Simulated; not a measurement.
# CrCl3 monolayer in a perpendicular field

What dipole does a perpendicular field induce in the CrCl3 monolayer, and does the gap follow? A positive field points along +c.

Main program and level: unnamed code; plane-wave DFT, PBE-D3(BJ), built-in PAW (set soft_1); PAW set soft_1.

## (1) The structure

The cell holds 8 atoms: 6 Cl and 2 Cr. Cell: a = 5.982 Å, b = 5.982 Å, c = 36.428 Å, α = 90.0°, β = 90.0°, γ = 120.0°. Vacuum lies along c.

## (2) Relaxing the slab

The starting cell is a guess, so the in-plane lattice and the atoms are relaxed first, with the slab cut off from its images along the normal.

input.yaml

```yaml
crystal:
  lattice:
    - [5.98175, 0.0, 0.0]
    - [-2.990875, 5.1803474591, 0.0]
    - [0.0, 0.0, 36.427678001]
  atoms:
    - { symbol: Cl, position: [0.64, 0.0, 0.4625603641] }
    - { symbol: Cl, position: [0.0, 0.64, 0.4625603641] }
    - { symbol: Cl, position: [0.36, 0.36, 0.4625603641] }
    - { symbol: Cr, position: [0.3333333333, 0.6666666667, 0.5], spin: 3.0 }
    - { symbol: Cr, position: [0.6666666667, 0.3333333333, 0.5], spin: 3.0 }
    - { symbol: Cl, position: [0.36, 0.0, 0.5374396359] }
    - { symbol: Cl, position: [0.0, 0.36, 0.5374396359] }
    - { symbol: Cl, position: [0.64, 0.64, 0.5374396359] }
  periodic: [true, true, false]
magnetization:
  spin_polarized: true
kpoints:
  mp_grid: { grid: [6, 6, 1] }
hamiltonian:
  xc: pbe
  dispersion: d3bj
  pseudopotentials: { kind: paw, paw: { folder: soft_1 } }
scf:
  occupations: { method: fermi_dirac, width: 0.05 }
  convergence: { dr2_threshold: 1.0e-09 }
relax:
  f_tol: 0.004
  max_steps: 90
  cell: {}
output:
  write_potential: true
  write_density: true
  volumetric_format: npy
```

Started as:

```console
$ dft run input.yaml --threads 4 --pin off --max-ram 6144MiB --backend cpu --events-out ev --progress --plain --runs-dir out
```

Numbers of over 12 decimals in the logs are rounded to 6 here.

Log:

```text
Warning: relax.cell: scf.convergence.dr2_threshold = 1e-9 eV is looser than the 4.93846099416e-10 eV advised for a relaxation that steers and ends on the stress (1e-10 eV for each atom of the cell: 8, times the square of relax.cell.stress_2d_tol = 0.05 N/m over 12.7 Å (the atoms' height at the walk's start and 5 Å past either face), 3.928e-2 GPa, over a crystal's default 0.05). What an SCF threshold leaves in a stress goes as its square root, and in the free energy as the threshold itself, and one threshold admits the most on a small cell: [figures from the program's tests cut] Set scf.convergence.dr2_threshold to 4.93846099416e-10 eV or tighter. [rest of the remark cut]
Engine: dft, aarch64-unknown-linux-gnu
Pseudopotentials: kind: paw
Pseudopotential: Cl, paw, valence charge 7, recommended cutoff 420 eV (normal), soft_1/Cl.paw
Pseudopotential: Cr, paw, valence charge 14, recommended cutoff 420 eV (normal), soft_1/Cr.paw
Functional definition: PBE
  parameter kappa = 0.804
  parameter beta = 0.066725
  exchange = pbe_x(kappa = kappa, mu = beta*pi^2/3)
  correlation = pbe_c(beta = beta)
Crystal: 8 atoms, lattice volume = 1128.804 Å³
Basis set: ecut = 420 eV, 21901 PW (Γ), exchange–correlation on 80×80×500 points (8 copies of the dense FFT grid, shifted against one another)
Bands: 46, of which v1, the nominal top of the filled ones, is band 35 counted from 1 (34 counted from 0)
Symmetry: 12 space group operations
Space group: P-31m (ITA 162), of the structure as read, at distance tolerance 1.0e-4 Å
Magnetic group: BNS 162.73 (UNI 1303), of the structure as read, at distance tolerance 1.0e-4 Å
k-points: 7 of 36
Non-local potential: Cl, projectors of the file, l = 0: 2, l = 1: 2, l = 2: 1
Non-local potential: Cr, projectors of the file, l = 0: 3, l = 1: 2, l = 2: 3, l = 3: 1
PAW form: soft (Blöchl's): semilocal exchange-correlation on the pseudo side does not see the compensation charge
PAW one-centre angular grid: Cl, 110 points (default); XC on 64 Gauss nodes
PAW one-centre angular grid: Cr, 590 points (default); XC on 64 Gauss nodes
Initial density: superposition of atomic densities (neutral atoms: chi_scale 0, normalization atom)
Starting moments: Σ|m| = 6 μB on 2 of 8 sites
Initial wavefunctions: pseudopotential atomic-orbital guess
Functional: x = pbe(κ = 0.804, μ = 0.219515), c = pbe(β = 0.066725)
SCF iter   1: F=—  HF=-13244.643715 eV  |F-HF|=—  |Δ(HF+E_count)|=         —  Δρ=1.88e-2 (↑1.88e-2 ↓1.73e-2)  dr2=1.59e1  dr2_m=3.82e-1  M=6.000 μB ∫|m|=6.262 μB  β_m=0.30  ethr=3.10e-3  ⟨swp⟩=19.6  Hψ=4815  notcnv=0
Mixer restart at iter 1: flushing history
preconditioner: auto → Resta (q_TF=auto, 1.716 Å⁻¹)  ε∞=1.6  [insulator: Δε(μ)=1.507 eV  Ē_g=10.149 eV  σ=0.050 eV  W_gap=1.00  n_scr=108 (ndim 8)  ℏωp=8.1 eV  f_vac=0.816  D(μ)=0.00/eV (n_scr^D=0)  ε∞_Penn≈1.6  vacuum switching on, ρ_ref=7.5e-3 e/Å³]
spin=Collinear: Resta preconditioning applied to the charge; magnetization (m = ρ↑ − ρ↓) channel mixes plain (no charge-response kernel on spin).
SCF iter   2: F=—  HF=-13243.235688 eV  |F-HF|=—  |Δ(HF+E_count)|=    1.41e0  Δρ=1.01e-2 (↑1.01e-2 ↓6.70e-3)  dr2=5.79e-1  dr2_m=5.24e-1  M=6.000 μB ∫|m|=6.415 μB  β_m=0.31  ethr=3.10e-3  ⟨swp⟩=5.4  Hψ=1695  notcnv=0  defer=27
SCF iter   3: F=—  HF=-13243.098810 eV  |F-HF|=—  |Δ(HF+E_count)|=   1.37e-1  Δρ=6.91e-3 (↑6.91e-3 ↓4.95e-3)  dr2=2.17e-1  dr2_m=2.67e-1  M=6.000 μB ∫|m|=6.435 μB  β_m=0.63  ethr=8.27e-4  ⟨swp⟩=3.6  Hψ=1194  notcnv=0  defer=28
SCF iter   4: F=—  HF=-13243.128930 eV  |F-HF|=—  |Δ(HF+E_count)|=         —  Δρ=3.28e-3 (↑3.28e-3 ↓2.42e-3)  dr2=1.11e-1  dr2_m=6.26e-2  M=6.000 μB ∫|m|=6.554 μB  β_m=0.63  ethr=3.10e-4  ⟨swp⟩=3.6  Hψ=1340  notcnv=0  defer=28
SCF iter   5: F=—  HF=-13243.101881 eV  |F-HF|=—  |Δ(HF+E_count)|=   2.70e-2  Δρ=1.44e-3 (↑1.44e-3 ↓8.87e-4)  dr2=2.02e-2  dr2_m=1.03e-2  M=6.000 μB ∫|m|=6.562 μB  β_m=0.68  ethr=1.59e-4  ⟨swp⟩=3.6  Hψ=1381  notcnv=0  defer=28
SCF iter   6: F=—  HF=-13243.096069 eV  |F-HF|=—  |Δ(HF+E_count)|=   5.81e-3  Δρ=2.87e-4 (↑2.87e-4 ↓1.75e-4)  dr2=7.99e-4  dr2_m=4.15e-4  M=6.000 μB ∫|m|=6.565 μB  β_m=0.83  ethr=2.88e-5  ⟨swp⟩=3.1  Hψ=1302  notcnv=0  defer=28
SCF iter   7: F=—  HF=-13243.095939 eV  |F-HF|=—  |Δ(HF+E_count)|=   1.31e-4  Δρ=3.87e-5 (↑3.87e-5 ↓3.80e-5)  dr2=5.35e-5  dr2_m=8.10e-6  M=6.000 μB ∫|m|=6.564 μB  β_m=0.89  ethr=1.14e-6  ⟨swp⟩=3.4  Hψ=1576  notcnv=0  defer=28
SCF iter   8: F=—  HF=-13243.095933 eV  |F-HF|=—  |Δ(HF+E_count)|=   5.75e-6  Δρ=1.68e-5 (↑1.68e-5 ↓1.32e-5)  dr2=1.08e-5  dr2_m=9.49e-7  M=6.000 μB ∫|m|=6.564 μB  β_m=0.75  ethr=7.65e-8  ⟨swp⟩=3.3  Hψ=1352  notcnv=0  defer=28
SCF iter   9: F=—  HF=-13243.095930 eV  |F-HF|=—  |Δ(HF+E_count)|=   2.68e-6  Δρ=4.86e-6 (↑4.86e-6 ↓1.81e-6)  dr2=4.01e-7  dr2_m=8.82e-8  M=6.000 μB ∫|m|=6.564 μB  β_m=0.87  ethr=1.55e-8  ⟨swp⟩=2.8  Hψ=1255  notcnv=0  defer=28
SCF iter  10: F=—  HF=-13243.095930 eV  |F-HF|=—  |Δ(HF+E_count)|=   3.75e-8  Δρ=6.53e-7 (↑6.53e-7 ↓5.78e-7)  dr2=7.04e-9  dr2_m=2.66e-9  M=6.000 μB ∫|m|=6.564 μB  β_m=0.87  ethr=5.73e-10  ⟨swp⟩=3.4  Hψ=1393  notcnv=0  defer=28
SCF iter  11: F=—  HF=-13243.095930 eV  |F-HF|=—  |Δ(HF+E_count)|=   2.77e-9  Δρ=2.07e-7 (↑2.07e-7 ↓1.88e-7)  dr2=1.37e-9  dr2_m=9.67e-11  M=6.000 μB ∫|m|=6.563 μB  β_m=0.77  ethr=1.01e-11  ⟨swp⟩=3.4  Hψ=1534  notcnv=0  defer=28
SCF iter  12: F=-13243.095930 eV  HF=-13243.095930 eV  |F-HF|=9.09e-12  |Δ(HF+E_count)|=   1.04e-9  Δρ=6.65e-8 (↑6.65e-8 ↓5.50e-8)  dr2=1.73e-10  dr2_m=8.53e-12  M=6.000 μB ∫|m|=6.563 μB  ethr=1.43e-12  ⟨swp⟩=9.2  Hψ=3929  notcnv=0
SCF 1 converged in 12 iterations: F = -13243.095930 eV  dr2 = 1.73e-10
  greatest PAW one-centre occupation: 1.000 electrons in one spin orbital (limit 2), on the Cr atom at site 4 (counted from 0), in its partial waves of l = 0
relax step   1: F+E_penalty+E_count = -13243.09593024 eV  Δ(F+E_penalty+E_count) = +0.000e0 eV  max|allowed force component| = 1.553e-1 eV/Å  Δτ_max = 0.0000 Å  P = -0.237 N/m  Ω = 1128.804 Å³  fix = [c, alpha, beta]  reactions: c -0.000 N/m  (12 SCF iters, accepted)
Crystal: 8 atoms, lattice volume = 1127.622 Å³
Initial density: handed on by an earlier stage of this run
Starting moments: Σ|m| = 6 μB on 2 of 8 sites; this step starts from the density that it was given
Initial wavefunctions: those handed on with the density
iter 1 solved again at ethr=9.30e-6 eV; its pass at ethr=3.10e-3 eV (dr2=6.51e-3 eV) is discarded
[...]
relax step   4: F+E_penalty+E_count = -13243.11441529 eV  Δ(F+E_penalty+E_count) = -2.388e-4 eV  max|allowed force component| = 2.714e-3 eV/Å  Δτ_max = 0.0006 Å  P = -0.029 N/m  Ω = 1122.924 Å³  energy of the carried Pulay correction = +1.103e-4 eV  fix = [c, alpha, beta]  reactions: c -0.000 N/m  (8 SCF iters, accepted)
Initial wavefunctions: pseudopotential atomic-orbital guess (no wavefunctions were taken with the density)
iter 1 solved again at ethr=7.06e-7 eV; its pass at ethr=3.10e-3 eV (dr2=4.94e-4 eV) is discarded
SCF iter   1: F=—  HF=-13243.114349 eV  |F-HF|=—  |Δ(HF+E_count)|=         —  Δρ=1.83e-6 (↑1.26e-6 ↓1.83e-6)  dr2=1.53e-7  dr2_m=3.86e-9  M=6.000 μB ∫|m|=6.549 μB  β_m=0.65  ethr=7.06e-7  ⟨swp⟩=5.3  Hψ=7378  notcnv=0
eigensolver tolerance schedule: the retry pair's looser diagonalisation over-reported the residual by 3232.35 of it (diagonalisation noise at 2.79 of the residual, at the tolerance the schedule requests for it); recorded, not acted on — ethr = c·dr2/N_el stays at c = 1.0e-1
preconditioner: auto → Resta (q_TF=auto, 1.718 Å⁻¹)  ε∞=1.7  [insulator: Δε(μ)=1.858 eV  Ē_g=9.482 eV  σ=0.050 eV  W_gap=1.00  n_scr=108 (ndim 8)  ℏωp=8.1 eV  f_vac=0.822  D(μ)=0.00/eV (n_scr^D=0)  ε∞_Penn≈1.7  vacuum switching on, ρ_ref=6.5e-3 e/Å³]
spin=Collinear: Resta preconditioning applied to the charge; magnetization (m = ρ↑ − ρ↓) channel mixes plain (no charge-response kernel on spin).
SCF iter   2: F=—  HF=-13243.114312 eV  |F-HF|=—  |Δ(HF+E_count)|=   3.65e-5  Δρ=1.60e-6 (↑1.60e-6 ↓1.52e-6)  dr2=1.86e-7  dr2_m=2.98e-9  M=6.000 μB ∫|m|=6.549 μB  β_m=0.30  ethr=2.18e-10  ⟨swp⟩=5.0  Hψ=2009  notcnv=0
SCF iter   3: F=—  HF=-13243.114312 eV  |F-HF|=—  |Δ(HF+E_count)|=   1.60e-8  Δρ=8.33e-7 (↑5.75e-7 ↓8.33e-7)  dr2=2.38e-8  dr2_m=7.42e-10  M=6.000 μB ∫|m|=6.549 μB  β_m=0.65  ethr=2.18e-10  ⟨swp⟩=2.4  Hψ=932  notcnv=0
SCF iter   4: F=—  HF=-13243.114312 eV  |F-HF|=—  |Δ(HF+E_count)|=   5.26e-9  Δρ=3.56e-7 (↑3.56e-7 ↓2.10e-7)  dr2=2.01e-9  dr2_m=2.56e-10  M=6.000 μB ∫|m|=6.549 μB  β_m=0.62  ethr=3.39e-11  ⟨swp⟩=3.3  Hψ=1337  notcnv=0
SCF iter   5: F=—  HF=-13243.114312 eV  |F-HF|=—  |Δ(HF+E_count)|=   6.92e-9  Δρ=2.19e-7 (↑1.45e-7 ↓2.19e-7)  dr2=1.55e-9  dr2_m=4.58e-11  M=6.000 μB ∫|m|=6.549 μB  β_m=0.69  ethr=2.87e-12  ⟨swp⟩=3.7  Hψ=1573  notcnv=0
SCF iter   6: F=—  HF=-13243.114312 eV  |F-HF|=—  |Δ(HF+E_count)|=  6.04e-10  Δρ=1.04e-7 (↑6.33e-8 ↓1.04e-7)  dr2=2.11e-10  dr2_m=1.42e-11  M=6.000 μB ∫|m|=6.549 μB  β_m=0.85  ethr=2.21e-12  ⟨swp⟩=2.6  Hψ=1064  notcnv=0
SCF iter   7: F=-13243.114312 eV  HF=-13243.114312 eV  |F-HF|=7.00e-10  |Δ(HF+E_count)|=  8.33e-10  Δρ=8.90e-8 (↑8.90e-8 ↓8.38e-8)  dr2=8.01e-10  dr2_m=2.52e-12  M=6.000 μB ∫|m|=6.549 μB  ethr=1.00e-12  ⟨swp⟩=15.2  Hψ=5036  notcnv=0
SCF 5 converged in 7 iterations: F = -13243.114312 eV  dr2 = 8.01e-10
relax step   5: F+E_penalty+E_count = -13243.11431241 eV  Δ(F+E_penalty+E_count) = +1.029e-4 eV  max|allowed force component| = 2.698e-3 eV/Å  Δτ_max = 0.0000 Å  P = -0.029 N/m  Ω = 1122.924 Å³  fix = [c, alpha, beta]  reactions: c -0.000 N/m  stress off target by 2.94e-2 N/m on what of the cell is left free  SCF on the basis re-selected at this cell (its energy is not comparable with the rows above)  (7 SCF iters)
basis re-selected at this cell: Δ(F+E_penalty+E_count) = +1.029e-4 eV, ΔP = +0.000 N/m vs the last step (what re-selecting the basis moved, of the pressure what is left beyond the Pulay correction that the steps carried, after the strain that the cell walked since its last selection, with what the two solves' SCF thresholds leave and, on support functions, any second-order correction that the steps lacked; it is no m [...]
WARN: The output density's exchange-correlation potential varies sharply where the density is thin. Do not read a vacuum level from v_tot or v_xc, or from such a field of the output density. On a cell that repeats whose density bears no net charge and no dipole along the vacuum's axis use v_es (v_loc + v_h of the components); under efield.dipole_correction with no amplitude use v_es + v_field, which holds any externa [...]
SCF converged after 7 iterations
Magnetization: 6.0000 μB (38.0000 up, 32.0000 down)
Absolute magnetization: 6.5496 μB (∫|ρ↑−ρ↓|, with the PAW one-centre terms)
Spin contamination: 0.0729 ħ² per cell (⟨S²⟩ above its minimum at these occupations)
Per-site moments (μB) at R_I (Å): [(-0.00698926, 0.967871), (-0.00698926, 0.967871), (-0.00698926, 0.967871), (2.643871, 0.967871), (2.643871, 0.967871), (-0.00698926, 0.967871), (-0.00698926, 0.967871), (-0.00698926, 0.967871)]
Free energy (F): -13243.114312 eV
Harris-Foulkes:  -13243.114312 eV  (|F-HF|=7.00e-10)
Internal energy: -13243.114312 eV  (E = F + TS)
E sigma→0 (E₀):  -13243.114312 eV
Entropy (-TS):   -0.000000 eV (-0.000 meV/atom)
Fermi energy:    -5.744493 eV
--- Per-component energies (eV) ---
  E_band       = -1544.272344
  E_kinetic    = 1512.620134
  E_local      = -117621.265181  (includes V_loc(G=0)·N_el)
  E_nonlocal   = 280.677719
  E_hartree    = 57917.563332
  E_xc         = -872.526184
  E_vxc        = -988.308959  (∫ρ·V_xc dr)
  E_paw        = -6397.092076  (= ΣΔE_a)
  E_vpaw       = -563.121279  (= ΣTr[D̂ρ^β])
  E_aug_tail   = 0.002439  (compensation charges beyond the density's cutoff)
  E_ewald      = 51938.402245
  E_disp       = -1.496740  (pairwise vdW)
  E_smearing   = -0.000000  (= −TS)
  E_closure    = 0.000000  (closes the sum)
  Σ components = -13243.114312   (vs F -13243.114312, Δ=0.00e0)
--- Forces (eV/Å), atoms counted from 1 ---
  atom   1  Cl    -0.00014156    -0.00000000     0.00269809
  atom   2  Cl     0.00007078    -0.00012259     0.00269809
  atom   3  Cl     0.00007078     0.00012259     0.00269809
  atom   4  Cr    -0.00000000    -0.00000000     0.00000000
  atom   5  Cr     0.00000000     0.00000000     0.00000000
  atom   6  Cl     0.00014156    -0.00000000    -0.00269809
  atom   7  Cl    -0.00007078     0.00012259    -0.00269809
  atom   8  Cl    -0.00007078    -0.00012259    -0.00269809
  max |Σ_I F_I| component: 1.73e-18 eV/Å
--- 2D stress c σ (N/m, compression-positive) ---
       -0.029401       0.000000       0.000000
        0.000000      -0.029401       0.000000
        0.000000       0.000000      -0.000000
  P = ½ c Tr σ = -0.0294 N/m
--- Band table (eV; the first three rows and the last of 14) ---
  k-point 0 ↑: bands = [... 31 lower, -7.9418, -7.4093, -7.1101, -7.1101, -7.0098, -6.8244, -6.8244, -4.7513, ... 7 higher]
  k-point 1 ↑: bands = [... 31 lower, -8.0323, -7.3627, -7.1133, -7.0705, -6.9256, -6.8250, -6.7739, -4.7547, ... 7 higher]
  k-point 2 ↑: bands = [... 31 lower, -8.0590, -7.3963, -7.1246, -7.0849, -6.8698, -6.8048, -6.6778, -4.7514, ... 7 higher]
  k-point 6 ↓: bands = [... 31 lower, -8.0937, -4.5208, -4.5208, -4.2870, -4.1629, -3.8961, -3.8961, -3.4197, ... 7 higher]
  ° read free of the cell's end (the report's vacuum.weakly_bound_levels)
--- Relaxed structure (4 steps of the walk, 4 accepted, 1 SCFs on fresh bases) ---
  F+E_penalty+E_count = -13243.11431241 eV   max|allowed force component| = 2.698e-3 eV/Å   (the final SCF, on the basis selected at the relaxed cell)
  cell:  # Å, volume = 1122.9242 Å³
    - [5.966150, 0, 0]
    - [-2.983075, 5.166837, 0]
    - [0, 0, 36.427678001]
  atoms:
    - { symbol: Cl, position: [0.645284, 2.1321561380611037e-19, 0.463295] }
    - { symbol: Cl, position: [0, 0.645284, 0.463295] }
    - { symbol: Cl, position: [0.354716, 0.354716, 0.463295] }
    - { symbol: Cr, position: [0.333333, 0.666667, 0.5] }
    - { symbol: Cr, position: [0.666667, 0.333333, 0.5] }
    - { symbol: Cl, position: [0.354716, 2.1321561380611135e-19, 0.536705] }
    - { symbol: Cl, position: [2.7755575615628914e-17, 0.354716, 0.536705] }
    - { symbol: Cl, position: [0.645284, 0.645284, 0.536705] }
```

Run time: 91 s. Hardware: 4 threads of Arm Neoverse V1, shared host; peak memory 2 GiB.

The steps of the relaxation:

| step | energy less that of the first step (eV) | largest force component (eV/Å) | volume (Å³) |
| --- | --- | --- | --- |
| 1 | 0.0000 | 0.1553 | 1128.80 |
| 2 | -0.0155 | 0.0452 | 1127.62 |
| 3 | -0.0182 | 0.0080 | 1125.02 |
| 4 | -0.0185 | 0.0027 | 1122.92 |
| 5* | -0.0184 | 0.0027 | 1122.92 |

Relaxation steps marked * repeat the geometry before them on a plane-wave basis chosen anew for their cell, so energy and pressure can jump there.

Forces are held to the 12 operations that the run works with; a distortion that breaks them can't arise in this run.

| cell as run | before | after | change |
| --- | --- | --- | --- |
| a (Å) | 5.982 | 5.966 | -0.3 % |
| b (Å) | 5.982 | 5.966 | -0.3 % |

The atoms that moved most (Å, along periodic axes as changes of fractional coordinates times the final cell, across vacuum about the mean position):

| atom | dx | dy | dz | length |
| --- | --- | --- | --- | --- |
| Cl8 | 0.016 | 0.027 | -0.027 | 0.041 |
| Cl6 | -0.032 | 0.000 | -0.027 | 0.041 |
| Cl7 | 0.016 | -0.027 | -0.027 | 0.041 |
| Cl2 | -0.016 | 0.027 | 0.027 | 0.041 |
| Cl1 | 0.032 | 0.000 | 0.027 | 0.041 |
| Cl3 | -0.016 | -0.027 | 0.027 | 0.041 |

This step gave:

| Item | Value |
| --- | --- |
| total moment | 6.000 μB |
| site moments | -0.006989, -0.006989, -0.006989, 2.644, 2.644, -0.006989, -0.006989, -0.006989 μB |
| gap on the k-mesh | 1.858 eV |

Site moment by atom:

| atom | site moment (μB) |
| --- | --- |
| Cl1 | -0.01 |
| Cl2 | -0.01 |
| Cl3 | -0.01 |
| Cr4 | 2.64 |
| Cr5 | 2.64 |
| Cl6 | -0.01 |
| Cl7 | -0.01 |
| Cl8 | -0.01 |

The lattice constant a goes from 5.982 to 5.966 Å.

[end of part 1 of 2]

[Logs are printed without paths, hosts, clocks, repeated set-up lines and the standing remarks that a program may print on its own settings, such as how far it seeks lower states.]

[Hosts, paths, dates, database ids (printed as entryN), source tags and the programs' standing remarks are cut or masked in the printed files.]

[Maps of the electrostatic potential energy from the program leave out the sawtooth potential of an applied field or a dipole correction, so their vacuum need not be flat; planar profiles and work functions include it.]
